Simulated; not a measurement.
## Simulated STM of Hf2CF2 MXene, 2 layers, AB

Aim: Tersoff-Hamann images and vacuum spectra of Hf2CF2 MXene, 2 layers, AB.

Program: an electronic-structure code. Level of theory: plane-wave DFT, LDA, built-in PAW, in the first sound run; inputs show where later runs differ. Results are calculated unless marked as measured.

## 1. The starting structure

The cell holds 10 atoms: 4 F, 4 Hf and 2 C. Its edges and angles: a = 3.289 Å, b = 3.289 Å, c = 54.781 Å, α = 90.0°, β = 90.0°, γ = 120.0°. Vacuum lies along c.

## 2. Relaxation

The starting cell is a guess, so the in-plane lattice and the atoms are relaxed first, with the slab cut off from its images along the normal.

The input, input.yaml:

```yaml
crystal:
  lattice:
    - [3.289, 0.0, 0.0]
    - [-1.6445, 2.848357553, 0.0]
    - [0.0, 0.0, 54.7813648066]
  atoms:
    - { symbol: F, position: [0.3333333333, 0.6666666667, 0.3915565097] }
    - { symbol: Hf, position: [0.6666666667, 0.3333333333, 0.4097668889] }
    - { symbol: C, position: [0.0, 0.0, 0.4334565465] }
    - { symbol: Hf, position: [0.3333333333, 0.6666666667, 0.4571462041] }
    - { symbol: F, position: [0.6666666667, 0.3333333333, 0.4753565833] }
    - { symbol: F, position: [0.6666666667, 0.3333333333, 0.5246434167] }
    - { symbol: Hf, position: [0.0, 0.0, 0.5428537959] }
    - { symbol: C, position: [0.3333333333, 0.6666666667, 0.5665434535] }
    - { symbol: Hf, position: [0.6666666667, 0.3333333333, 0.5902331111] }
    - { symbol: F, position: [0.0, 0.0, 0.6084434903] }
  periodic: [true, true, false]
kpoints:
  mp_grid: { grid: [10, 10, 1] }
hamiltonian:
  xc: lda
scf:
  occupations: { method: fermi_dirac, width: 0.05 }
  convergence: { dr2_threshold: 1.0e-09 }
relax:
  f_tol: 0.015
  max_steps: 90
  cell: {}
output:
  write_potential: true
  write_density: true
  volumetric_format: npy
```

Launch:

```
dft run input.yaml --threads 4 --pin off --max-ram 6144MiB --backend cpu --events-out ev --progress --plain --runs-dir out
```

Numbers of over 12 decimals in the logs are rounded to 6 here.

Output:

```text
Warning: relax.cell: scf.convergence.dr2_threshold = 1e-9 eV is looser than the 2.08858034416e-10 eV advised for a relaxation that steers and ends on the stress (1e-10 eV for each atom of the cell: 10, times the square of relax.cell.stress_2d_tol = 0.05 N/m over 21.9 Å (the atoms' height at the walk's start and 5 Å past either face), 2.285e-2 GPa, over a crystal's default 0.05). What an SCF threshold leaves in a stress goes as its square root, and in the free energy as the threshold itself, and one threshold admits the most on a small cell: [figures from the program's tests cut] Set scf.convergence.dr2_threshold to 2.08858034416e-10 eV or tighter. [rest of the remark cut]
Engine: dft, aarch64-unknown-linux-gnu
Pseudopotentials: kind: paw
Pseudopotential: F, paw, valence charge 7, recommended cutoff 420 eV (normal), F.paw
Pseudopotential: Hf, paw, valence charge 26, recommended cutoff 420 eV (normal), Hf.paw
Pseudopotential: C, paw, valence charge 4, recommended cutoff 420 eV (normal), C.paw
Functional definition: SPW92
  exchange = slater_x
  correlation = pw_c
Crystal: 10 atoms, lattice volume = 513.205 Å³
Basis set: ecut = 420 eV, 10215 PW (Γ)
Bands: 84, of which v1, the nominal top of the filled ones, is band 70 counted from 1 (69 counted from 0)
Symmetry: 12 space group operations
Space group: P-3m1 (ITA 164), of the structure as read, at distance tolerance 8.0e-5 Å
k-points: 14 of 100
Non-local potential: F, projectors of the file, l = 0: 2, l = 1: 2, l = 2: 1
Non-local potential: Hf, projectors of the file, l = 0: 3, l = 1: 2, l = 2: 2, l = 3: 3
Non-local potential: C, projectors of the file, l = 0: 2, l = 1: 2, l = 2: 1
PAW form: soft (Blöchl's): semilocal exchange-correlation on the pseudo side does not see the compensation charge
PAW frozen core: F, regenerated for the run's functional, and the local potential with it (the file was generated under x = pbe(κ = 0.804, μ = 0.219515), c = pbe(β = 0.066725))
PAW frozen core: Hf, regenerated for the run's functional, and the local potential with it (the file was generated under x = pbe(κ = 0.804, μ = 0.219515), c = pbe(β = 0.066725))
PAW frozen core: C, regenerated for the run's functional, and the local potential with it (the file was generated under x = pbe(κ = 0.804, μ = 0.219515), c = pbe(β = 0.066725))
PAW one-centre angular grid: F, 110 points (default); XC on 64 Gauss nodes
PAW one-centre angular grid: Hf, 590 points (default); XC on 64 Gauss nodes
PAW one-centre angular grid: C, 110 points (default); XC on 64 Gauss nodes
Initial density: superposition of atomic densities (neutral atoms: chi_scale 0, normalization atom), corrected by the library's trained network
Initial wavefunctions: pseudopotential atomic-orbital guess
Functional: x = slater, c = lda
SCF iter   1: F=—  HF=-65577.508289 eV  |F-HF|=—  |Δ(HF+E_count)|=         —  Δρ=6.96e-3  dr2=2.94e-1  ethr=1.77e-3  ⟨swp⟩=10.1  Hψ=6285  notcnv=0  defer=20
preconditioner: auto → LDOS  [metal: Δε(μ)=0.020 eV  Ē_g=17.840 eV  σ=0.050 eV  W_gap=0.10  n_scr=38 (ndim 8)  ℏωp=18.8 eV  f_vac=0.739  D(μ)=3.11/eV (n_scr^D=18)  β→1.0]
SCF iter   2: F=—  HF=-65577.471240 eV  |F-HF|=—  |Δ(HF+E_count)|=   3.70e-2  Δρ=4.33e-3  dr2=7.74e-2  ethr=2.10e-4  ⟨swp⟩=4.4  Hψ=2926  notcnv=0  defer=72
SCF iter   3: F=—  HF=-65577.454026 eV  |F-HF|=—  |Δ(HF+E_count)|=   1.72e-2  Δρ=1.52e-3  dr2=1.63e-2  ethr=5.53e-5  ⟨swp⟩=3.4  Hψ=2896  notcnv=0  defer=70
SCF iter   4: F=—  HF=-65577.448151 eV  |F-HF|=—  |Δ(HF+E_count)|=   5.87e-3  Δρ=6.74e-4  dr2=2.13e-3  ethr=1.16e-5  ⟨swp⟩=3.2  Hψ=2397  notcnv=0  defer=70
SCF iter   5: F=—  HF=-65577.447781 eV  |F-HF|=—  |Δ(HF+E_count)|=   3.70e-4  Δρ=1.10e-4  dr2=1.00e-4  ethr=1.52e-6  ⟨swp⟩=2.8  Hψ=2220  notcnv=0  defer=70
SCF iter   6: F=—  HF=-65577.447800 eV  |F-HF|=—  |Δ(HF+E_count)|=   1.91e-5  Δρ=3.46e-5  dr2=8.27e-6  ethr=7.16e-8  ⟨swp⟩=3.4  Hψ=3076  notcnv=0  defer=70
SCF iter   7: F=—  HF=-65577.447392 eV  |F-HF|=—  |Δ(HF+E_count)|=   4.08e-4  Δρ=9.69e-6  dr2=1.10e-6  ethr=5.90e-9  ⟨swp⟩=2.9  Hψ=2518  notcnv=0  defer=70
SCF iter   8: F=—  HF=-65577.447393 eV  |F-HF|=—  |Δ(HF+E_count)|=   4.16e-7  Δρ=3.17e-6  dr2=1.32e-7  ethr=7.83e-10  ⟨swp⟩=3.9  Hψ=2913  notcnv=0  defer=70
SCF iter   9: F=—  HF=-65577.447393 eV  |F-HF|=—  |Δ(HF+E_count)|=   7.99e-8  Δρ=2.04e-6  dr2=1.00e-7  ethr=9.40e-11  ⟨swp⟩=3.4  Hψ=2768  notcnv=0  defer=70
SCF iter  10: F=—  HF=-65577.447393 eV  |F-HF|=—  |Δ(HF+E_count)|=   7.87e-9  Δρ=7.16e-7  dr2=1.05e-8  ethr=7.14e-11  ⟨swp⟩=2.6  Hψ=2131  notcnv=0  defer=70
SCF iter  11: F=—  HF=-65577.447393 eV  |F-HF|=—  |Δ(HF+E_count)|=   3.48e-9  Δρ=5.55e-7  dr2=1.22e-9  ethr=7.51e-12  ⟨swp⟩=3.4  Hψ=2862  notcnv=0  defer=70
SCF iter  12: F=-65577.447393 eV  HF=-65577.447393 eV  |F-HF|=2.04e-10  |Δ(HF+E_count)|=  2.18e-10  Δρ=1.80e-7  dr2=1.61e-10  ethr=1.00e-12  ⟨swp⟩=13.3  Hψ=11612  notcnv=0
SCF 1 converged in 12 iterations: F = -65577.447393 eV  dr2 = 1.61e-10
  greatest PAW one-centre occupation: 0.998 electrons in one spin orbital (limit 2), on the Hf atom at site 6 (counted from 0), in its partial waves of l = 3
relax step   1: F+E_penalty+E_count = -65577.44739277 eV  Δ(F+E_penalty+E_count) = +0.000e0 eV  max|allowed force component| = 4.569e0 eV/Å  Δτ_max = 0.0000 Å  P = -2.131 N/m  Ω = 513.205 Å³  fix = [c, alpha, beta]  reactions: c -0.000 N/m  (12 SCF iters, accepted)
Crystal: 10 atoms, lattice volume = 501.193 Å³
Basis set: ecut = 420 eV, 9975 PW (Γ)
Initial density: handed on by an earlier stage of this run
Initial wavefunctions: those handed on with the density
iter 1 solved again at ethr=7.69e-4 eV; its pass at ethr=3.10e-3 eV (dr2=1.08e0 eV) is discarded
SCF iter   1: F=—  HF=-65579.508694 eV  |F-HF|=—  |Δ(HF+E_count)|=         —  Δρ=1.37e-2  dr2=1.08e0  ethr=7.69e-4  ⟨swp⟩=3.5  Hψ=7338  notcnv=0
preconditioner: auto → LDOS  [insulator: Δε(μ)=0.245 eV  Ē_g=17.874 eV  σ=0.050 eV  W_gap=0.74  n_scr=38 (ndim 8)  ℏωp=19.1 eV  f_vac=0.754  D(μ)=1.08/eV (n_scr^D=10)  ε∞_Penn≈2.1  β→1.0]
SCF iter   2: F=—  HF=-65579.813087 eV  |F-HF|=—  |Δ(HF+E_count)|=   3.04e-1  Δρ=1.79e-2  dr2=2.49e0  ethr=7.69e-4  ⟨swp⟩=6.6  Hψ=3774  notcnv=0  defer=22  recentre
SCF iter   3: F=—  HF=-65579.228481 eV  |F-HF|=—  |Δ(HF+E_count)|=   5.85e-1  Δρ=4.35e-3  dr2=1.34e-1  ethr=7.69e-4  ⟨swp⟩=4.9  Hψ=3094  notcnv=0  defer=76
SCF iter   4: F=—  HF=-65579.198696 eV  |F-HF|=—  |Δ(HF+E_count)|=   2.98e-2  Δρ=5.51e-4  dr2=1.60e-3  ethr=9.60e-5  ⟨swp⟩=3.6  Hψ=2452  notcnv=0  defer=80
[...]
relax step   6: F+E_penalty+E_count = -65579.71539076 eV  Δ(F+E_penalty+E_count) = -2.429e-3 eV  max|allowed force component| = 2.835e-2 eV/Å  Δτ_max = 0.0578 Å  P = -0.064 N/m  Ω = 487.538 Å³  energy of the carried Pulay correction = +2.745e-2 eV  fix = [c, alpha, beta]  reactions: c -0.000 N/m  (10 SCF iters, accepted)
relax step   7: F+E_penalty+E_count = -65579.71532602 eV  Δ(F+E_penalty+E_count) = +6.474e-5 eV  max|allowed force component| = 1.038e-2 eV/Å  Δτ_max = 0.0118 Å  P = -0.081 N/m  Ω = 487.754 Å³  energy of the carried Pulay correction = +2.721e-2 eV  fix = [c, alpha, beta]  reactions: c -0.000 N/m  (9 SCF iters, accepted)
relax step   8: F+E_penalty+E_count = -65579.71543809 eV  Δ(F+E_penalty+E_count) = -1.121e-4 eV  max|allowed force component| = 3.223e-4 eV/Å  Δτ_max = 0.0018 Å  P = +0.004 N/m  Ω = 487.663 Å³  energy of the carried Pulay correction = +2.731e-2 eV  fix = [c, alpha, beta]  reactions: c +0.000 N/m  (7 SCF iters, accepted)
relax step   9: F+E_penalty+E_count = -65579.69448505 eV  Δ(F+E_penalty+E_count) = +2.095e-2 eV  max|allowed force component| = 1.503e-3 eV/Å  Δτ_max = 0.0000 Å  P = -0.425 N/m  Ω = 487.663 Å³  fix = [c, alpha, beta]  reactions: c -0.000 N/m  stress off target by 4.25e-1 N/m on what of the cell is left free  SCF on the basis re-selected at this cell (its energy is not comparable with the rows above)  (8 SCF iters)
relax step  10: F+E_penalty+E_count = -65579.69558466 eV  Δ(F+E_penalty+E_count) = -1.100e-3 eV  max|allowed force component| = 1.550e-3 eV/Å  Δτ_max = 0.0026 Å  P = -0.000 N/m  Ω = 486.887 Å³  energy of the carried Pulay correction = +9.029e-4 eV  fix = [c, alpha, beta]  reactions: c -0.000 N/m  (7 SCF iters, accepted)
iter 1 solved again at ethr=4.41e-7 eV; its pass at ethr=3.10e-3 eV (dr2=6.17e-4 eV) is discarded
SCF iter   1: F=—  HF=-65579.695228 eV  |F-HF|=—  |Δ(HF+E_count)|=         —  Δρ=8.86e-6  dr2=7.08e-8  ethr=4.41e-7  ⟨swp⟩=6.0  Hψ=11841  notcnv=0
eigensolver tolerance schedule: the retry pair's looser diagonalisation over-reported the residual by 8715.10 of it (diagonalisation noise at an unbounded share of the residual, at the tolerance the schedule requests for it); recorded, not acted on — ethr = c·dr2/N_el stays at c = 1.0e-1
preconditioner: auto → LDOS  [insulator: Δε(μ)=0.286 eV  Ē_g=17.862 eV  σ=0.050 eV  W_gap=0.81  n_scr=38 (ndim 8)  ℏωp=19.3 eV  f_vac=0.740  D(μ)=0.87/eV (n_scr^D=8)  ε∞_Penn≈2.2  β→1.0]
SCF iter   2: F=—  HF=-65579.694820 eV  |F-HF|=—  |Δ(HF+E_count)|=   4.09e-4  Δρ=7.96e-6  dr2=1.65e-7  ethr=5.05e-11  ⟨swp⟩=8.1  Hψ=6118  notcnv=0
SCF iter   3: F=—  HF=-65579.694820 eV  |F-HF|=—  |Δ(HF+E_count)|=   5.25e-8  Δρ=1.93e-6  dr2=2.00e-8  ethr=5.05e-11  ⟨swp⟩=3.0  Hψ=2626  notcnv=0
SCF iter   4: F=—  HF=-65579.694820 eV  |F-HF|=—  |Δ(HF+E_count)|=   3.97e-9  Δρ=9.34e-7  dr2=3.91e-9  ethr=1.43e-11  ⟨swp⟩=3.5  Hψ=2664  notcnv=0
SCF iter   5: F=-65579.694820 eV  HF=-65579.694820 eV  |F-HF|=7.13e-10  |Δ(HF+E_count)|=   1.83e-9  Δρ=2.96e-7  dr2=3.88e-10  ethr=1.00e-12  ⟨swp⟩=19.6  Hψ=15052  notcnv=0
SCF 11 converged in 5 iterations: F = -65579.694820 eV  dr2 = 3.88e-10
relax step  11: F+E_penalty+E_count = -65579.69481961 eV  Δ(F+E_penalty+E_count) = +7.650e-4 eV  max|allowed force component| = 1.562e-3 eV/Å  Δτ_max = 0.0000 Å  P = -0.012 N/m  Ω = 486.887 Å³  fix = [c, alpha, beta]  reactions: c -0.000 N/m  stress off target by 1.20e-2 N/m on what of the cell is left free  SCF on the basis re-selected at this cell (its energy is not comparable with the rows above)  (5 SCF iters)
basis re-selected at this cell: Δ(F+E_penalty+E_count) = +7.650e-4 eV, ΔP = -0.012 N/m vs the last step (what re-selecting the basis moved, of the pressure what is left beyond the Pulay correction that the steps carried, after the strain that the cell walked since its last selection, with what the two solves' SCF thresholds leave and, on support functions, any second-order correction that the steps lacked; it is no m [...]
WARN: The output density's exchange-correlation potential varies sharply where the density is thin. Do not read a vacuum level from v_tot or v_xc, or from such a field of the output density. On a cell that repeats whose density bears no net charge and no dipole along the vacuum's axis use v_es (v_loc + v_h of the components); under efield.dipole_correction with no amplitude use v_es + v_field, which holds any externa [...]
SCF converged after 5 iterations
Free energy (F): -65579.694820 eV
Harris-Foulkes:  -65579.694820 eV  (|F-HF|=7.13e-10)
Internal energy: -65579.686692 eV  (E = F + TS)
E sigma→0 (E₀):  -65579.690756 eV
Entropy (-TS):   -0.008128 eV (-0.813 meV/atom)
Fermi energy:    -3.718712 eV
--- Per-component energies (eV) ---
  E_band       = -2970.775089
  E_kinetic    = 2711.760279
  E_local      = -1788581.272809  (includes V_loc(G=0)·N_el)
  E_nonlocal   = -4569.506631
  E_hartree    = 891844.769139
  E_xc         = -1603.753426
  E_vxc        = -1597.292159  (∫ρ·V_xc dr)
  E_paw        = -27676.775782  (= ΣΔE_a)
  E_vpaw       = 5375.993154  (= ΣTr[D̂ρ^β])
  E_aug_tail   = 0.008166  (compensation charges beyond the density's cutoff)
  E_ewald      = 862284.676730
  E_core_change = 10.407642  (= ΣΔE_core)
  E_smearing   = -0.008128  (= −TS)
  E_closure    = 0.000000  (closes the sum)
  Σ components = -65579.694820   (vs F -65579.694820, Δ=0.00e0)
--- Forces (eV/Å), atoms counted from 1 ---
  atom   1  F      0.00000000     0.00000000    -0.00156162
  atom   2  Hf    -0.00000000    -0.00000000     0.00055715
  atom   3  C      0.00000000     0.00000000    -0.00004704
  atom   4  Hf     0.00000000     0.00000000    -0.00039678
  atom   5  F      0.00000000    -0.00000000     0.00107715
  atom   6  F      0.00000000     0.00000000    -0.00107715
  atom   7  Hf     0.00000000    -0.00000000     0.00039678
  atom   8  C      0.00000000    -0.00000000     0.00004704
  atom   9  Hf     0.00000000     0.00000000    -0.00055715
  atom  10  F      0.00000000    -0.00000000     0.00156162
  max |Σ_I F_I| component: 3.70e-17 eV/Å
--- 2D stress c σ (N/m, compression-positive) ---
       -0.012033      -0.000000      -0.000000
       -0.000000      -0.012033       0.000000
       -0.000000       0.000000      -0.000000
  P = ½ c Tr σ = -0.0120 N/m
--- Band table (eV; the first three rows and the last of 14) ---
  k-point 0: bands = [... 66 lower, -7.1356, -7.1356, -3.5117, -3.5117, -3.5115, -3.5115, -3.2307, -3.2113, ... 10 higher]
  k-point 1: bands = [... 66 lower, -7.1709, -7.1665, -3.9758, -3.9656, -3.2582, -3.2578, -3.1209, -3.1076, ... 10 higher]
  k-point 2: bands = [... 66 lower, -7.2103, -7.2073, -4.7884, -4.7815, -2.8391, -2.7974, -2.5468, -2.5459, ... 10 higher]
  k-point 13: bands = [... 66 lower, -7.5869, -7.5869, -3.4863, -3.4862, -2.9876, -2.9608, -1.5545, -1.5022, ... 10 higher]
  the weakly bound empty levels are not read free of the cell's end (no_gap_told)
--- Relaxed structure (9 steps of the walk, 9 accepted, 2 SCFs on fresh bases) ---
  F+E_penalty+E_count = -65579.69481961 eV   max|allowed force component| = 1.562e-3 eV/Å   (the final SCF, on the basis selected at the relaxed cell)
  cell:  # Å, volume = 486.8873 Å³
    - [3.203557, 0, 0]
    - [-1.601779, 2.774362, 0]
    - [0, 0, 54.7813648066]
  atoms:
    - { symbol: F, position: [0.333333, 0.666667, 0.382530] }
    - { symbol: Hf, position: [0.666667, 0.333333, 0.406386] }
    - { symbol: C, position: [2.6632781307513033e-18, 1.11022302464939e-17, 0.428171] }
    - { symbol: Hf, position: [0.333333, 0.666667, 0.449957] }
    - { symbol: F, position: [0.666667, 0.333333, 0.473815] }
    - { symbol: F, position: [0.666667, 0.333333, 0.526185] }
    - { symbol: Hf, position: [1.0352365597278757e-17, 1.1102230246493896e-17, 0.550043] }
    - { symbol: C, position: [0.333333, 0.666667, 0.571829] }
    - { symbol: Hf, position: [0.666667, 0.333333, 0.593614] }
    - { symbol: F, position: [1.148517234278164e-17, 1.1102230246493924e-17, 0.617470] }
```

Wall time 1.9 min (4 threads of Arm Neoverse V2, shared host); peak memory 1.4 GiB.

Step by step:

| step | energy less that of the first step (eV) | largest force component (eV/Å) | volume (Å³) |
| --- | --- | --- | --- |
| 1 | 0.0000 | 4.5687 | 513.21 |
| 2 | -1.7511 | 2.0185 | 501.19 |
| 3 | -2.1776 | 0.5170 | 487.24 |
| 4 | -2.2623 | 0.0503 | 487.17 |
| 5 | -2.2656 | 0.0329 | 487.70 |
| 6 | -2.2680 | 0.0284 | 487.54 |
| 7 | -2.2679 | 0.0104 | 487.75 |
| 8 | -2.2680 | 0.0003 | 487.66 |
| 9* | -2.2471 | 0.0015 | 487.66 |
| 10 | -2.2482 | 0.0015 | 486.89 |
| 11* | -2.2474 | 0.0016 | 486.89 |

Relaxation steps marked * repeat the geometry before them on a plane-wave basis chosen anew for their cell, so energy and pressure can jump there.

Forces are held to the 12 operations that the run works with; a distortion that breaks them can't arise in this run.

| cell as run | before | after | change |
| --- | --- | --- | --- |
| a (Å) | 3.289 | 3.204 | -2.6 % |
| b (Å) | 3.289 | 3.204 | -2.6 % |

The atoms that moved most (Å, along periodic axes as changes of fractional coordinates times the final cell, across vacuum about the mean position):

| atom | dx | dy | dz | length |
| --- | --- | --- | --- | --- |
| F10 | 0.000 | 0.000 | 0.494 | 0.494 |
| F1 | 0.000 | 0.000 | -0.494 | 0.494 |
| Hf7 | 0.000 | 0.000 | 0.394 | 0.394 |
| Hf4 | 0.000 | 0.000 | -0.394 | 0.394 |
| C3 | 0.000 | 0.000 | -0.290 | 0.290 |
| C8 | 0.000 | 0.000 | 0.290 | 0.290 |
| Hf2 | 0.000 | 0.000 | -0.185 | 0.185 |
| Hf9 | 0.000 | 0.000 | 0.185 | 0.185 |

Numbers from this step:

```yaml
energy_at_zero_smearing: -65579.6908 eV
```

The lattice constant a goes from 3.289 to 3.204 Å.

(Continued in part 2 of 4.)

[Logs are printed without paths, hosts, clocks, repeated set-up lines and the standing remarks that a program may print on its own settings, such as how far it seeks lower states.]

[Hosts, paths, dates, database ids (printed as entryN), source tags and the programs' standing remarks are cut or masked in the printed files.]
